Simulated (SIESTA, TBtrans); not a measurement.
# Green-function transport: two Ag(100) faces with their outer planes 2.6 Å apart, first of a series, part 2 of 3

Aim: the trend of the conductance over a series that starts from two Ag(100) faces with their outer planes 2.6 Å apart. The current runs along the third cell vector; the first and last atoms are layers of the leads.

SIESTA 5.4.2 and TBtrans 5.4.2; PBEsol, numerical atomic orbitals (DZP), PseudoDojo norm-conserving files converted to PSML; Green functions with half-infinite leads (the session's first sound run).

So far. Step 2 (The electrode): SIESTA lists orbital radii in bohr. The longest on the lead's atoms, 6.83 bohr, is 3.61 Å, so two such orbitals overlap up to 7.23 Å; the nearest atoms of layers two apart are 10.58 Å apart. The projectors of the pseudopotentials let the Hamiltonian reach a little farther than the overlap. Step 3 (Self-consistent junction, 0 V, case gap 2.6 Å): This run is periodic; the leads' self-energies come in only at the next step.

## (4) T(E) at 0 V, case gap 2.6 Å

This step: PBEsol, numerical atomic orbitals (DZP), PseudoDojo norm-conserving files converted to PSML; Hamiltonian of the periodic cell between leads' self-energies (TBtrans 5.4.2).

T(E) comes from the Green function of the saved Hamiltonian with both leads attached, energy by energy.

File TBT.fdf:

```
TS.Voltage 0 eV
TBT.HS DEV.TSHS
%block TBT.k
  18 0 0 0.0
  0 18 0 0.0
  0 0 1 0.0
%endblock TBT.k
%block TBT.Contour.line
  from -1.02 eV to 1.02 eV
  delta 0.04 eV
  method mid-rule
%endblock TBT.Contour.line
TBT.T.Bulk true
TBT.DOS.Gf true
TBT.T.Eig 0
TBT.Elecs.Eta 0.0001 eV
%include DEV.fdf
```

On the command line:

```bash
OMP_NUM_THREADS=1 mpirun -n 4 tbtrans TBT.fdf > s0.tbt0.out
```

Log:

```text
[set-up: chosen lines alone; mixer, timer, moment and ruler lines and repeats of a warning are left out throughout]
                           *  WELCOME TO TBtrans  *
reinit: Reading from file TBT.fdf
reinit: System Label: DEV
tbt: Number of transport k-points = 164
tbt: Electronic temperature (reference)             =  300.0000 K
tbt: No applied bias
tbt:           >> Electrodes <<
tbt: >> Left
tbt:   Chemical shift                               =    0.000000 eV
tbt:   Electronic temperature                       =  300.000000 K
tbt:   Electrode self-energy imaginary Eta          =  0.1000E-03 eV
tbt: >> Right
tbt:   Chemical shift                               =    0.000000 eV
tbt:   Electronic temperature                       =  300.000000 K
tbt:   Electrode self-energy imaginary Eta          =  0.1000E-03 eV
ts:              >> TBtrans contour <<
 Left principal cell is perfect!
 Right principal cell is perfect!
Region (4): [A]-device
  [ 5 -- 8 ]
  [ 1 -- 4 ]
  [ 5 -- 7 ]
  [ 9 -- 12 ]
  [ 6 -- 8 ]
Region (3): [TRI] device region
tbt: [memory] sum of electrode and sparse: 4.475 MB
tbt: Estimated file size of DEV.TBT.nc: 7.379 MB
[...]
Currents (ensure entire Fermi function window):
Left -> Right, V [V] / I [A]:  0.00000     V /  0.00000     A
Left -> Right, V [V] / P [W]:  0.00000     V /  0.00000     W
```

It took 2.8 min on 4 MPI ranks of Arm Neoverse N1, shared host; peak memory 0.18 GiB.

Numbers from this step:

| Property | Result |
| --- | --- |
| transmission at the Fermi level | 0.8101 |
| open channels of the lead | 0.9041 |
| conductance | 0.8100 G₀ |
| conductance per area | 7.29e14 S/m² |
| thermopower | -0.9438 μV/K |

One spin. The transmission by energy, zero at the Fermi level:

```csv
energy (eV),transmission
-1.000,0.688
-0.960,0.695
-0.880,0.706
-0.840,0.710
-0.800,0.714
-0.720,0.721
-0.680,0.728
-0.640,0.733
-0.560,0.743
-0.520,0.748
-0.440,0.755
-0.400,0.759
-0.360,0.764
-0.280,0.775
-0.240,0.782
-0.200,0.787
-0.120,0.796
-0.080,0.802
-0.040,0.806
0.000,0.810
0.040,0.814
0.080,0.818
0.120,0.824
0.200,0.833
0.240,0.837
0.280,0.844
0.360,0.847
0.400,0.844
0.440,0.852
0.520,0.862
0.560,0.865
0.600,0.869
0.640,0.861
0.680,0.864
0.720,0.862
0.800,0.849
0.840,0.855
0.880,0.860
0.960,0.868
1.000,0.868
```

At the mean Fermi level; k in fractions of b1, b2. Transmission by k, the first 40 of 164 rows:

```csv
k1,k2,weight,t
-0.4444,0,0.006173,0.9615
-0.3889,0,0.006173,0.9658
-0.3333,0,0.006173,0.9736
-0.2778,0,0.006173,0.9835
-0.2222,0,0.006173,0.9931
-0.1667,0,0.006173,0.9992
-0.1111,0,0.006173,0.999
-0.05556,0,0.006173,0.9927
0,0,0.003086,0.9882
0.5,0,0.003086,1.74e-9
-0.4444,0.05556,0.006173,0.9498
-0.3889,0.05556,0.006173,0.9615
-0.3333,0.05556,0.006173,0.9705
-0.2778,0.05556,0.006173,0.9809
-0.2222,0.05556,0.006173,0.9912
-0.1667,0.05556,0.006173,0.9983
-0.1111,0.05556,0.006173,0.9997
-0.05556,0.05556,0.006173,0.9958
0,0.05556,0.006173,0.9927
0.05556,0.05556,0.006173,0.9958
0.1111,0.05556,0.006173,0.9997
0.1667,0.05556,0.006173,0.9983
0.2222,0.05556,0.006173,0.9912
0.2778,0.05556,0.006173,0.9809
0.3333,0.05556,0.006173,0.9705
0.3889,0.05556,0.006173,0.9615
0.4444,0.05556,0.006173,0.9498
0.5,0.05556,0.006173,3.15e-7
-0.4444,0.1111,0.006173,0.9159
-0.3889,0.1111,0.006173,0.9483
-0.3333,0.1111,0.006173,0.9611
-0.2778,0.1111,0.006173,0.9729
-0.2222,0.1111,0.006173,0.9848
-0.1667,0.1111,0.006173,0.9945
-0.1111,0.1111,0.006173,0.9994
-0.05556,0.1111,0.006173,0.9997
0,0.1111,0.006173,0.999
0.05556,0.1111,0.006173,0.9997
0.1111,0.1111,0.006173,0.9994
0.1667,0.1111,0.006173,0.9945
```

Mulliken DOS an atom, one spin over height of the atomic layer and energy from the Fermi level.

Ten even steps from '_' (0.094 states/eV) to '@' (0.147 states/eV), each cell a mean:
```
**@@@@**
==####==
::++++::
%%%%%%%%
++####++
::****::
--@@@@--
::####::
::####::
--####--
::****::
--####--
==%%%%==
++%%%%++
##@@@@##
##@@@@##
==****==
__====__
__====__
__====__
..++++..
::****::
```
Columns: height of the atomic layer (Å) from 9.34 to 16.1 (not evenly spaced); rows upwards: energy from the Fermi level (eV) from -1 to 1.

One spin. The open channels of the lead by energy, zero at the Fermi level:

```csv
energy (eV),open channels of the lead
-1.000,0.793
-0.960,0.793
-0.880,0.793
-0.840,0.793
-0.800,0.793
-0.720,0.818
-0.680,0.818
-0.640,0.818
-0.560,0.830
-0.520,0.842
-0.440,0.867
-0.400,0.867
-0.360,0.892
-0.280,0.904
-0.240,0.904
-0.200,0.904
-0.120,0.926
-0.080,0.904
-0.040,0.904
0.000,0.904
0.040,0.904
0.080,0.929
0.120,0.929
0.200,0.929
0.240,0.953
0.280,0.953
0.360,0.953
0.400,0.953
0.440,0.953
0.520,0.953
0.560,0.966
0.640,0.966
0.680,0.966
0.720,0.966
0.800,0.966
0.840,0.966
0.880,0.978
0.960,0.978
1.000,1.00
```

One spin; device region. Table of density of states, device by energy, zero at the Fermi level; read off at these points:

```csv
energy (eV),"density of states, device (states/eV)"
-1.000,0.470
-0.920,0.456
-0.800,0.427
-0.720,0.421
-0.600,0.424
-0.520,0.474
-0.440,0.561
-0.360,0.584
-0.320,0.555
-0.240,0.533
-0.160,0.533
-0.040,0.489
0.000,0.477
0.040,0.470
0.160,0.486
0.240,0.485
0.320,0.489
0.400,0.588
0.440,0.470
0.520,0.474
0.600,0.516
0.720,0.587
0.800,0.479
0.920,0.508
1.000,0.571
```

The conductance is 0.810 G0. By hand: With G0 = 2e²/h = 77.48 µS, G = 0.810 × 77.48 µS = 62.8 µS, a resistance of 15.9 kΩ a cell. Mott's formula S = −(π²k²T/3e) d ln T/dE has the factor 7.33 µV/K × eV at 300 K; T(−0.05 eV) = 0.8050 and T(+0.05 eV) = 0.8147 give a slope of 0.120 per eV and S ≈ -0.879 µV/K, against -0.944 from the full integral. Per area that is a resistance of 0.00137 Ω µm², or 0.147 fΩ m² once the contact resistance of the lead's 0.9069 channels (thermal mean) is taken off.

## (5) The junction at zero bias, case gap 3.1 Å

This step: PBEsol, numerical atomic orbitals (DZP), PseudoDojo norm-conserving files converted to PSML; periodic run of the junction (SIESTA 5.4.2).

Changed here: gap 3.1 Å.

File DEV.fdf:

```
SystemLabel DEV
NumberOfAtoms 12
NumberOfSpecies 1
%block ChemicalSpeciesLabel
  1 47 Ag
%endblock ChemicalSpeciesLabel
LatticeConstant 1.0 Ang
%block LatticeVectors
  2.934493 0.000000 0.000000
  0.000000 2.934493 0.000000
  0.000000 0.000000 25.925000
%endblock LatticeVectors
AtomicCoordinatesFormat Ang
%block AtomicCoordinatesAndAtomicSpecies
  0.000000 0.000000 1.037500 1
  1.467247 1.467247 3.112500 1
  0.000000 0.000000 5.187500 1
  1.467247 1.467247 7.262500 1
  0.000000 0.000000 9.337500 1
  1.467247 1.467247 11.412500 1
  0.000000 0.000000 14.512500 1
  1.467247 1.467247 16.587500 1
  0.000000 0.000000 18.662500 1
  1.467247 1.467247 20.737500 1
  0.000000 0.000000 22.812500 1
  1.467247 1.467247 24.887500 1
%endblock AtomicCoordinatesAndAtomicSpecies
XC.Functional GGA
XC.Authors PBEsol
PAO.BasisSize DZP
PAO.EnergyShift 0.01 Ry
PAO.SplitNorm 0.15
Mesh.Cutoff 300 Ry
ElectronicTemperature 300 K
Spin non-polarized
MaxSCFIterations 200
SCF.MustConverge true
SCF.DM.Tolerance 0.0001
SCF.H.Tolerance 0.001 eV
SCF.Mixer.Method Pulay
SCF.Mixer.Weight 0.05
SCF.Mixer.History 10
WriteMullikenPop 1
%block kgrid.MonkhorstPack
  10 0 0 0.0
  0 10 0 0.0
  0 0 2 0.0
%endblock kgrid.MonkhorstPack
%block TS.Elecs
  Left
  Right
%endblock TS.Elecs
%block TS.Elec.Left
  HS ELEC.TSHS
  DM-init bulk
  chemical-potential Left
  semi-inf-direction -A3
  electrode-position 1
  bulk true
  Eta 0.0001 eV
  Out-of-core false
  tbt.Out-of-core false
%endblock TS.Elec.Left
%block TS.Elec.Right
  HS ELEC.TSHS
  DM-init bulk
  chemical-potential Right
  semi-inf-direction +A3
  electrode-position end -1
  bulk true
  Eta 0.0001 eV
  Out-of-core false
  tbt.Out-of-core false
%endblock TS.Elec.Right
%block TS.ChemPots
  Left
  Right
%endblock TS.ChemPots
%block TS.ChemPot.Left
  mu V/2
  contour.eq
    begin
      C-Left
      T-Left
    end
%endblock TS.ChemPot.Left
%block TS.Contour.C-Left
  part circle
  from -110.0 eV + V/2 to -10 kT + V/2
  points 40
  method g-legendre
%endblock TS.Contour.C-Left
%block TS.Contour.T-Left
  part tail
  from prev to inf
  points 10
  method g-fermi
%endblock TS.Contour.T-Left
%block TS.ChemPot.Right
  mu -V/2
  contour.eq
    begin
      C-Right
      T-Right
    end
%endblock TS.ChemPot.Right
%block TS.Contour.C-Right
  part circle
  from -110.0 eV - V/2 to -10 kT - V/2
  points 40
  method g-legendre
%endblock TS.Contour.C-Right
%block TS.Contour.T-Right
  part tail
  from prev to inf
  points 10
  method g-fermi
%endblock TS.Contour.T-Right
TS.Elecs.Neglect.Principal true
TS.Contours.Eq.Pole 2.5 eV
%block TS.Contours.nEq
  neq
%endblock TS.Contours.nEq
%block TS.Contour.nEq.neq
  part line
  from -|V|/2 - 5 kT to |V|/2 + 5 kT
  delta 0.02 eV
  method mid-rule
%endblock TS.Contour.nEq.neq
Diag.ParallelOverK true
SaveElectrostaticPotential true
DM.UseSaveDM true
SolutionMethod diagon
TS.HS.Save true
```

On the command line:

```bash
OMP_NUM_THREADS=1 mpirun -n 4 siesta DEV.fdf > s1.scf0.out
```

Log:

```text
[...]
initatomlists: Number of atoms, orbitals, and projectors:     12   228   216
siesta: k-grid: Number of k-points = 116
Attempting to read DM from file... Failed...
InitMesh: MESH = 32 x 32 x 288 = 294912
[...]
iscf     Eharris(eV)        E_KS(eV)     FreeEng(eV)     dDmax    Ef(eV) dHmax(eV)
[...]
scf:   17   -50564.795492   -50564.795559   -50564.805759  0.000574 -2.354643  0.008376
   scf:   18   -50564.795560   -50564.795560   -50564.805760  0.000032 -2.354627  0.001198
   scf:   19   -50564.795563   -50564.795562   -50564.805761  0.000086 -2.354693  0.001088
   scf:   20   -50564.795562   -50564.795562   -50564.805761  0.000016 -2.354703  0.000412
[...]
SCF Convergence by DM+H criterion
max |DM_out - DM_in|         :     0.0000159064
max |H_out - H_in|      (eV) :     0.0004115947
SCF cycle converged after 20 iterations
siesta:         Total =  -50564.795562
siesta:         Fermi =      -2.354703
Job completed
```

Elapsed: 73 s, on 4 MPI ranks; peak memory 0.81 GiB.

Counted from each run's Fermi level, the end layer's on-site energies lie 0.029 eV from those of the bulk electrode, a small step on average.

## (6) T(E) at 0 V, case gap 3.1 Å

This step: PBEsol, numerical atomic orbitals (DZP), PseudoDojo norm-conserving files converted to PSML; Hamiltonian of the periodic cell between leads' self-energies (TBtrans 5.4.2).

TBT.fdf is that of step 4.

On the command line:

```bash
OMP_NUM_THREADS=1 mpirun -n 4 tbtrans TBT.fdf > s1.tbt0.out
```

Log:

```text
[set-up: chosen lines alone; mixer, timer, moment and ruler lines and repeats of a warning are left out throughout]
                           *  WELCOME TO TBtrans  *
reinit: Reading from file TBT.fdf
reinit: System Label: DEV
tbt: Number of transport k-points = 164
tbt: Electronic temperature (reference)             =  300.0000 K
tbt: No applied bias
tbt:           >> Electrodes <<
tbt: >> Left
tbt:   Chemical shift                               =    0.000000 eV
tbt:   Electronic temperature                       =  300.000000 K
[...]
tbt:   Chemical shift                               =    0.000000 eV
tbt:   Electronic temperature                       =  300.000000 K
tbt:   Electrode self-energy imaginary Eta          =  0.1000E-03 eV
ts:              >> TBtrans contour <<
 Left principal cell is perfect!
 Right principal cell is perfect!
Region (4): [A]-device
  [ 5 -- 8 ]
  [ 1 -- 4 ]
  [ 5 -- 7 ]
  [ 9 -- 12 ]
  [ 6 -- 8 ]
Region (3): [TRI] device region
tbt: [memory] sum of electrode and sparse: 4.441 MB
tbt: Estimated file size of DEV.TBT.nc: 7.379 MB
[...]
Currents (ensure entire Fermi function window):
Left -> Right, V [V] / I [A]:  0.00000     V /  0.00000     A
Left -> Right, V [V] / P [W]:  0.00000     V /  0.00000     W
```

Wall time 2.8 min (4 MPI ranks); peak memory 0.19 GiB.

One spin. Table of transmission by energy, zero at the Fermi level:

```csv
energy (eV),transmission
-1.000,0.503
-0.920,0.515
-0.800,0.531
-0.720,0.540
-0.600,0.556
-0.520,0.566
-0.440,0.575
-0.320,0.588
-0.240,0.598
-0.160,0.608
-0.040,0.622
0.000,0.627
0.040,0.631
0.160,0.645
0.240,0.654
0.320,0.663
0.440,0.675
0.520,0.684
0.600,0.692
0.720,0.697
0.800,0.680
0.920,0.694
1.000,0.701
```

The conductance is 0.627 G0, 23 % under that of the case gap 2.6 Å. Per area that is a resistance of 0.00177 Ω µm², or 0.548 fΩ m² once the contact resistance of the lead's 0.9069 channels (thermal mean) is taken off.

## (7) The junction at zero bias, case gap 3.6 Å

This step: PBEsol, numerical atomic orbitals (DZP), PseudoDojo norm-conserving files converted to PSML; periodic run of the junction (SIESTA 5.4.2).

Changed here: gap 3.6 Å.

Changes to DEV.fdf since step 5:

```diff
@@ -10,3 +10,3 @@
   0.000000 2.934493 0.000000
-  0.000000 0.000000 25.925000
+  0.000000 0.000000 26.425000
 %endblock LatticeVectors
@@ -20,8 +20,8 @@
   1.467247 1.467247 11.412500 1
-  0.000000 0.000000 14.512500 1
-  1.467247 1.467247 16.587500 1
-  0.000000 0.000000 18.662500 1
-  1.467247 1.467247 20.737500 1
-  0.000000 0.000000 22.812500 1
-  1.467247 1.467247 24.887500 1
+  0.000000 0.000000 15.012500 1
+  1.467247 1.467247 17.087500 1
+  0.000000 0.000000 19.162500 1
+  1.467247 1.467247 21.237500 1
+  0.000000 0.000000 23.312500 1
+  1.467247 1.467247 25.387500 1
 %endblock AtomicCoordinatesAndAtomicSpecies
```

On the command line:

```bash
OMP_NUM_THREADS=1 mpirun -n 4 siesta DEV.fdf > s2.scf0.out
```

Log:

```text
[...]
initatomlists: Number of atoms, orbitals, and projectors:     12   228   216
siesta: k-grid: Number of k-points = 116
Attempting to read DM from file... Failed...
InitMesh: MESH = 32 x 32 x 288 = 294912
[...]
iscf     Eharris(eV)        E_KS(eV)     FreeEng(eV)     dDmax    Ef(eV) dHmax(eV)
[...]
scf:   17   -50564.455355   -50564.455605   -50564.464326  0.000566 -2.381402  0.051941
   scf:   18   -50564.455677   -50564.455657   -50564.464392  0.000273 -2.381411  0.016388
   scf:   19   -50564.455650   -50564.455657   -50564.464400  0.000124 -2.381408  0.001417
   scf:   20   -50564.455652   -50564.455654   -50564.464400  0.000059 -2.381449  0.000973
[...]
SCF Convergence by DM+H criterion
max |DM_out - DM_in|         :     0.0000594919
max |H_out - H_in|      (eV) :     0.0009730556
SCF cycle converged after 20 iterations
siesta:         Total =  -50564.455654
siesta:         Fermi =      -2.381449
Job completed
```

The job ended after 72 s (4 MPI ranks; peak memory 0.8 GiB).

Counted from each run's Fermi level, the end layer's on-site energies lie 0.021 eV from those of the bulk electrode, a small step on average.

## (8) T(E) at 0 V, case gap 3.6 Å

This step: PBEsol, numerical atomic orbitals (DZP), PseudoDojo norm-conserving files converted to PSML; Hamiltonian of the periodic cell between leads' self-energies (TBtrans 5.4.2).

TBT.fdf is that of step 6.

On the command line:

```bash
OMP_NUM_THREADS=1 mpirun -n 4 tbtrans TBT.fdf > s2.tbt0.out
```

Log:

```text
[set-up: chosen lines alone; mixer, timer, moment and ruler lines and repeats of a warning are left out throughout]
                           *  WELCOME TO TBtrans  *
reinit: Reading from file TBT.fdf
reinit: System Label: DEV
tbt: Number of transport k-points = 164
tbt: Electronic temperature (reference)             =  300.0000 K
tbt: No applied bias
tbt:           >> Electrodes <<
tbt: >> Left
tbt:   Chemical shift                               =    0.000000 eV
tbt:   Electronic temperature                       =  300.000000 K
[...]
tbt:   Chemical shift                               =    0.000000 eV
tbt:   Electronic temperature                       =  300.000000 K
tbt:   Electrode self-energy imaginary Eta          =  0.1000E-03 eV
ts:              >> TBtrans contour <<
 Left principal cell is perfect!
 Right principal cell is perfect!
Region (4): [A]-device
  [ 5 -- 8 ]
  [ 1 -- 4 ]
  [ 5 -- 7 ]
  [ 9 -- 12 ]
  [ 6 -- 8 ]
Region (3): [TRI] device region
tbt: [memory] sum of electrode and sparse: 4.423 MB
tbt: Estimated file size of DEV.TBT.nc: 7.379 MB
[...]
Currents (ensure entire Fermi function window):
Left -> Right, V [V] / I [A]:  0.00000     V /  0.00000     A
Left -> Right, V [V] / P [W]:  0.00000     V /  0.00000     W
```

Wall time 2.8 min (4 MPI ranks); peak memory 0.24 GiB.

One spin. Transmission against energy, zero at the Fermi level:

energy (eV), transmission and a bar from the least value:
```
   -1.000      0.314 
   -0.920      0.323 #
   -0.800      0.336 ###
   -0.720      0.345 ####
   -0.600      0.359 ######
   -0.520      0.368 ########
   -0.440      0.377 #########
   -0.320      0.391 ###########
   -0.240      0.401 ############
   -0.160      0.410 ##############
   -0.040      0.425 ################
    0.000      0.430 ################
    0.040      0.435 #################
    0.160      0.449 ###################
    0.240      0.459 #####################
    0.320      0.469 ######################
    0.440      0.483 ########################
    0.520      0.493 #########################
    0.600      0.500 ##########################
    0.720      0.504 ###########################
    0.800      0.505 ###########################
    0.920      0.519 #############################
    1.000      0.526 ##############################
```

The conductance is 0.430 G0, 0.53 times that of the case gap 2.6 Å. Per area that is a resistance of 0.00259 Ω µm², or 1.36 fΩ m² once the contact resistance of the lead's 0.9069 channels (thermal mean) is taken off.

## (9) Self-consistent junction, 0 V, case gap 4.1 Å

This step: PBEsol, numerical atomic orbitals (DZP), PseudoDojo norm-conserving files converted to PSML; periodic run of the junction (SIESTA 5.4.2).

Changed here: gap 4.1 Å.

Changes to DEV.fdf since step 7:

```diff
@@ -10,3 +10,3 @@
   0.000000 2.934493 0.000000
-  0.000000 0.000000 26.425000
+  0.000000 0.000000 26.925000
 %endblock LatticeVectors
@@ -20,8 +20,8 @@
   1.467247 1.467247 11.412500 1
-  0.000000 0.000000 15.012500 1
-  1.467247 1.467247 17.087500 1
-  0.000000 0.000000 19.162500 1
-  1.467247 1.467247 21.237500 1
-  0.000000 0.000000 23.312500 1
-  1.467247 1.467247 25.387500 1
+  0.000000 0.000000 15.512500 1
+  1.467247 1.467247 17.587500 1
+  0.000000 0.000000 19.662500 1
+  1.467247 1.467247 21.737500 1
+  0.000000 0.000000 23.812500 1
+  1.467247 1.467247 25.887500 1
 %endblock AtomicCoordinatesAndAtomicSpecies
```

On the command line:

```bash
OMP_NUM_THREADS=1 mpirun -n 4 siesta DEV.fdf > s3.scf0.out
```

Log:

```text
[...]
initatomlists: Number of atoms, orbitals, and projectors:     12   228   216
siesta: k-grid: Number of k-points = 116
Attempting to read DM from file... Failed...
InitMesh: MESH = 32 x 32 x 288 = 294912
[...]
iscf     Eharris(eV)        E_KS(eV)     FreeEng(eV)     dDmax    Ef(eV) dHmax(eV)
[...]
scf:   19   -50564.256204   -50564.256205   -50564.265389  0.000028 -2.411353  0.003243
   scf:   20   -50564.256204   -50564.256205   -50564.265389  0.000044 -2.411414  0.001381
   scf:   21   -50564.256205   -50564.256205   -50564.265389  0.000007 -2.411407  0.001245
   scf:   22   -50564.256203   -50564.256204   -50564.265389  0.000089 -2.411389  0.000308
[...]
SCF Convergence by DM+H criterion
max |DM_out - DM_in|         :     0.0000889989
max |H_out - H_in|      (eV) :     0.0003078627
SCF cycle converged after 22 iterations
siesta:         Total =  -50564.256204
siesta:         Fermi =      -2.411389
Job completed
```

The job ended after 78 s (4 MPI ranks; peak memory 0.8 GiB).

Counted from each run's Fermi level, the end layer's on-site energies lie 0.018 eV from those of the bulk electrode, a small step on average.

(Continued in part 3 of 3.)

[Logs are printed without paths, hosts, clocks, repeated set-up lines and the standing remarks that a program may print on its own settings, such as how far it seeks lower states.]

[Hosts, paths, dates, database ids (printed as entryN), source tags and the programs' standing remarks are cut or masked in the printed files.]

[The hand estimate by Mott's formula is printed only where it lies within 25 % of the full integral.]
